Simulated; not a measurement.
**What other settings do to the phonons of MgBiS3 (built on the sites of a database entry of BaBiO3)**

Wanted: the effect of changed and faulty phonon settings on MgBiS3 (built on the sites of a database entry of BaBiO3).

Method: DFT RPBE, scalar-relativistic, plane waves, PAW.

Report form: the programs' logs are mostly left out.

The structure was built from a prototype and need not be the compound's stable phase.

## Step 1: The starting structure

The structure is cubic, space group Pm-3m (No. 221). The conventional cell has a = 5.224 Å, b = 5.224 Å, c = 5.224 Å, α = 90.00°, β = 90.00°, γ = 90.00°. Nearest to Mg lie 12 S at 3.69 Å. Nearest to Bi lie 6 S at 2.61 Å. S has 2 Bi at 2.61 Å nearest. Farther neighbours and most contacts between anions are not listed.

## Step 2: Linear response at the zone centre

The cell comes from relaxations at this level that are not shown. The zone centre comes first: it holds the modes that light can see, as far as symmetry allows. No field response is asked, since the mesh shows no gap.

The input, input.yaml:

```yaml
crystal:
  lattice:
    - [5.2242540258, 0.0, 0.0]
    - [0.0, 5.2242540258, 0.0]
    - [0.0, 0.0, 5.2242540258]
  atoms:
    - { symbol: Mg, position: [0.5, 0.5, 0.5] }
    - { symbol: Bi, position: [0.0, 0.0, 0.0] }
    - { symbol: S, position: [0.0, 0.5, 0.0] }
    - { symbol: S, position: [0.5, 0.0, 0.0] }
    - { symbol: S, position: [0.0, 0.0, 0.5] }
kpoints:
  mp_grid: { grid: [8, 8, 8] }
hamiltonian:
  xc: rpbe
scf:
  occupations: { method: methfessel_paxton, width: 0.2 }
output:
  eigenvalues: true
phonons:
  method: dfpt
```

Command:

```sh
dft run input.yaml --threads 8 --pin off --max-ram 14336MiB --backend cpu --events-out ev --progress --plain --runs-dir out
```

Wall time 20 s (8 threads of Intel Xeon Platinum 8488C (Sapphire Rapids), shared host); peak memory 1.9 GiB; 2.3 min of CPU time.

This step gave:

- volume per atom: 28.52 Å³
- gap on the k-mesh: 0 eV
- sum-rule residual before enforcement: 2.48e-5 eV/Å²
- point group: m-3m
- highest optical mode at the zone centre (no LO-TO term): 265.8 cm⁻¹
- lowest optical zone-centre mode: -192.9 cm⁻¹

Patterns of degenerate modes are one choice out of their space. Modes at Γ, with each element's share of the kinetic energy (negative means imaginary):

```
mode  frequency (cm⁻¹)  symmetry  Mg %  Bi %  S %
   1            -192.9       T1u    70     0   30
   2            -192.9       T1u    70     0   30
   3            -192.9       T1u    70     0   30
   4            -178.1       T2u     0     0  100
   5            -178.1       T2u     0     0  100
   6            -178.1       T2u     0     0  100
   7               0.0  acoustic     7    63   29
   8               0.0  acoustic     7    63   29
   9               0.0  acoustic     7    63   29
  10              26.5       T1u    23    29   48
  11              26.5       T1u    23    29   48
  12              26.5       T1u    23    29   48
  13             265.8       T1u     0     7   93
  14             265.8       T1u     0     7   93
  15             265.8       T1u     0     7   93
```

Displacements in mode 2 (-192.9 cm⁻¹), the largest set to 1:
```
Mg1  0.00 -0.16  1.00
Bi2  0.00  0.00  0.02
S3   0.00  0.01 -0.40
S4   0.00  0.06 -0.40
S5   0.00  0.06 -0.06
```

Displacements in mode 15 (265.8 cm⁻¹), the largest set to 1:
```
Mg1 -0.05  0.00  0.00
Bi2 -0.11  0.00  0.00
S3  -0.13  0.00  0.00
S4   1.00  0.00  0.00
S5  -0.13  0.00  0.00
```

Before it was imposed, the acoustic sum rule was missed by 2.5e-5 eV/Å². Small misses are needed for a sound result but don't prove that mesh and cutoff are converged. The lowest optical mode is imaginary, 192.9i cm⁻¹, so the energy falls along it.

## Step 3: The dispersion

Stability and thermal properties need the whole zone. Linear response on a 2×2×2 q mesh gives force constants as far as a supercell of that size would.

Edit input.yaml of step 2 so:

```diff
@@ -21 +21,8 @@
   method: dfpt
+  qmesh: [2, 2, 2]
+  temperatures: { t_max: 1000, t_step: 50 }
+  qpath:
+    path:
+      - [[0.0, 0.0, 0.0], [0.0, 0.5, 0.0], [0.5, 0.5, 0.0], [0.0, 0.0, 0.0], [0.5, 0.5, 0.5], [0.0, 0.5, 0.0]]
+      - [[0.5, 0.5, 0.5], [0.5, 0.5, 0.0]]
+    npoints: 10
```

Run time: 86 s. Hardware: 8 threads; peak memory 1.6 GiB.

Numbers from this step:

```
sum-rule residual before enforcement                    : 3.26e-5 eV/Å²
lowest frequency on the path                            : -192.9 cm⁻¹
highest frequency on the path or at a solved wavevector : 341.0 cm⁻¹
lowest mode on the q mesh (acoustic modes at Γ apart)   : -192.9 cm⁻¹
```

Frequencies (cm⁻¹) solved at each irreducible wavevector; negative means imaginary. Frequencies by wavevector, by row:

```
q in reciprocal lattice units  star  mode 1  mode 2  mode 3  mode 4  mode 13  mode 14  mode 15
                        0 0 0     1  -192.9  -192.9  -192.9  -178.1    265.8    265.8    265.8
                     0 0 -0.5     3  -183.1  -183.1  -172.4  -127.8      271      271    332.6
                  0 -0.5 -0.5     3  -186.6  -186.6  -171.7  -140.6    277.6    320.8      336
               -0.5 -0.5 -0.5     1  -191.6  -191.6  -191.6    -173    320.1    320.1      341
```

Symmetry leaves 4 wavevectors to solve. The lowest mode among them, the acoustic zeros apart, lies at Γ and is imaginary, 192.9i cm⁻¹, so the energy falls along it.

## Step 4: Test: another q mesh

The change under test: another q mesh. The response couples k to k + q. Against the base run the input also has a cap on SCF iterations.

Edit input.yaml of step 3 so:

```diff
@@ -17,2 +17,3 @@
   occupations: { method: methfessel_paxton, width: 0.2 }
+  max_iter: 100
 output:
@@ -21,3 +22,3 @@
   method: dfpt
-  qmesh: [2, 2, 2]
+  qmesh: [3, 3, 3]
   temperatures: { t_max: 1000, t_step: 50 }
```

Wall time 5 s (8 threads); peak memory 1.4 GiB.

The run ended with an error after its SCF cycle had converged; no result of it is taken.

The fault put into the input: a q mesh that the k mesh doesn't hold.

## Step 5: Test: coarser exchange-correlation grid

The change under test: coarser exchange-correlation grid. A coarse grid for exchange and correlation breaks translation symmetry slightly, which shows in the acoustic modes.

Edit input.yaml of step 4 so:

```diff
@@ -17,3 +17,2 @@
   occupations: { method: methfessel_paxton, width: 0.2 }
-  max_iter: 100
 output:
@@ -22,3 +21,3 @@
   method: dfpt
-  qmesh: [3, 3, 3]
+  qmesh: [2, 2, 2]
   temperatures: { t_max: 1000, t_step: 50 }
@@ -29 +28,3 @@
     npoints: 10
+basis:
+  xc_grid: 1
```

The job ended after 1.7 min (8 threads; peak memory 1.9 GiB).

This step gave:

- sum-rule residual before enforcement: 0.008241 eV/Å²

Frequencies (cm⁻¹) solved at each irreducible wavevector; negative means imaginary. Frequencies by wavevector, by row:

```
q in reciprocal lattice units  star  mode 1  mode 2  mode 3  mode 4  mode 13  mode 14  mode 15
                        0 0 0     1  -192.9  -192.9  -192.9  -178.1    265.8    265.8    265.8
                     0 0 -0.5     3  -183.2  -183.2  -172.2  -127.8    270.9    270.9    332.6
                  0 -0.5 -0.5     3  -186.2  -186.2  -171.5  -140.8    277.6    320.8      336
               -0.5 -0.5 -0.5     1  -191.2  -191.2  -191.2  -172.8    320.1    320.1      341
```

Patterns of degenerate modes are one choice out of their space. The modes at Γ (shares of kinetic energy by element, %) (negative means imaginary):

(Unchanged from step 2.)

With coarser exchange-correlation grid the modes on the same q mesh, paired by rank, move by up to 6.5 cm⁻¹.

## Step 6: Outcome

* highest optical mode at the zone centre (no LO-TO term), base: 266 cm⁻¹
* lowest optical zone-centre mode, base: -193 cm⁻¹
* highest optical mode at the zone centre (no LO-TO term), coarser exchange-correlation grid: 266 cm⁻¹
* lowest optical zone-centre mode, coarser exchange-correlation grid: -193 cm⁻¹

With another q mesh the run ended with an error: a q mesh that the k mesh doesn't hold. With coarser exchange-correlation grid the modes on the same q mesh, paired by rank, move by up to 6.5 cm⁻¹. The base run itself has imaginary modes: it ran to its end, but the structure is not a minimum. With no gap, or one that is small against the smearing, the frequencies hang on the k mesh and the smearing, most of all near Kohn anomalies. The phonon runs are without spin polarisation, although the cell has an odd electron count. Spin-orbit coupling is left out, which can matter for the heavy elements here. The starting cell was built on a prototype and not taken from a measurement, so the phase need not exist. These are harmonic frequencies at zero temperature: anharmonic shifts, linewidths and thermal expansion are left out.

[Logs are printed without paths, hosts, clocks, repeated set-up lines and the standing remarks that a program may print on its own settings, such as how far it seeks lower states.]

[Hosts, paths, dates, database ids (printed as entryN), source tags and the programs' standing remarks are cut or masked in the printed files.]
